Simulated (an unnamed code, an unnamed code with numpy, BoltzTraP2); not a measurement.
# ZnPbO2 (invented, CuAu-ordered zincblende type): |S| of holes against n = N_ionised, fitted and tested on a withheld row

System: ZnPbO2 (invented, CuAu-ordered zincblende type), 1 Zn, 1 Pb and 2 O in the cell, space group P-4m2. Cell as run: a = 3.596, b = 3.596, c = 5.136 Å, angles 90.0, 90.0, 90.0°, 4 atoms. From the study “ZnPbO2 (invented, CuAu-ordered zincblende type): polar coupling, polarons and model mobilities”.

Method: DFT PBE, scalar-relativistic, plane waves, PAW (unnamed code). Settings shared by all rows: cutoff 420 eV. The relaxation-time mobilities include in-scattering, computed again from the inputs after a first pass without it. The continuum model cannot tell whether a carrier traps itself on a few atoms, as holes do in many halides and oxides. Two models stand side by side: the polaron model dresses the carrier and counts polar modes alone, while the relaxation-time model keeps the bare mass and adds acoustic and impurity scattering, so their mobilities need not agree. Hellwarth's formula also reads low where kT is well under the phonon energy, by about 3kT/2ħω. These are closed-form models on parabolic, isotropic bands, good for trends.

Parabolic valleys; elastic rates added, polar scattering with in-scattering (Rode's ladder).

Results; the value marked ? is withheld:

```csv
n = N_ionised (cm⁻³),|S| of holes (μV/K)
1.000e15,1046
1.000e16,848
1.000e17,652
1.000e18,?
1.000e19,277
1.000e20,123
```

Q: Choose a law, fit it, and give the withheld |S| of holes (n = N_ionised = 1.000e18 cm⁻³).

**Law.** For a non-degenerate semiconductor the Seebeck coefficient moves by (k/e) ln 10 = 198 μV/K for each decade of carriers, a straight line in log10 n. Only rows with |S| over 200 μV/K (a picked bound, near the onset of degeneracy) and past any maximum of |S| are used. In symbols, S = c0 + c1 log10 n, with |S| of holes in μV/K.

**Fit.** Least squares on 4 rows: the means are 16.75 for log10 n and 705.75 for the value; the sums about the means are Sxx = 8.75 and Sxy = -1680.25. So c1 = Sxy/Sxx = -192.03 and c0 = 705.75 − c1 × 16.75 = 3922.23.

```csv
n = N_ionised (cm⁻³),log10 n,computed,fit,computed − fit
1.000e15,15,1046,1041.8,4.2
1.000e16,16,848,849.8,-1.8
1.000e17,17,652,657.7,-5.7
1.000e19,19,277,273.7,3.3
```

The slope is -192 μV/K a decade, 97 % of the non-degenerate 198.

**Prediction.** At n = N_ionised = 1.000e18 cm⁻³, log10 n = 18, so the law predicts 465.7 μV/K. The computed value is 460 μV/K, 5.7 below the prediction (1.2 % of it). The row lies between fitted rows, so this is an interpolation. The miss is 1.4 times the rms residual of the fit, 4.0.

Measured cost of this study's runs, whether or not they are used above (PBE, ZnPbO2, 4 atoms), all on 2 threads of Intel Xeon 6975P-C (Granite Rapids), shared host:

| program | run | k-mesh | cutoff | dense mesh | runs | wall time |
| --- | --- | --- | --- | --- | --- | --- |
| unnamed code | SCF | 6×6×4 | 420 eV | – | 1 | 1.1 s |
| unnamed code | cell relaxation | 6×6×4 | 420 eV | – | 1 | 12 s |
| unnamed code | cell relaxation | 10×10×8 | 420 eV | – | 3 | 32 to 39 s each |
| unnamed code | SCF, dense-mesh levels and bands, from a saved state | 10×10×8 | 420 eV | 16×16×12 | 1 | 17 s |
| unnamed code | SCF and states at listed k-points, from a saved state | 10×10×8 | 420 eV | – | 1 | 13 s |
| BoltzTraP2 | BoltzTraP2 interpolation and integration | – | – | 16×16×12 | 1 | 3.2 s |
| unnamed code | relaxation of atoms and states at listed k-points | 8×8×6 | 420 eV | – | 6 | 9.3 to 23 s each |
| unnamed code | SCF | 8×8×6 | 420 eV | – | 2 | 7.8 to 19 s each |
| unnamed code | relaxation of atoms | 8×8×6 | 420 eV | – | 1 | 44 s |
| unnamed code | DFPT phonons | 10×10×8 | 420 eV | – | 1 | 3.4 min |

[Launcher and loader lines and one remark on files are left out of these logs.]

[Logs are printed without paths, hosts, clocks, repeated set-up lines and the standing remarks that a program may print on its own settings, such as how far it seeks lower states.]

[Hosts, paths, dates, database ids (printed as entryN), source tags and the programs' standing remarks are cut or masked in the printed files.]
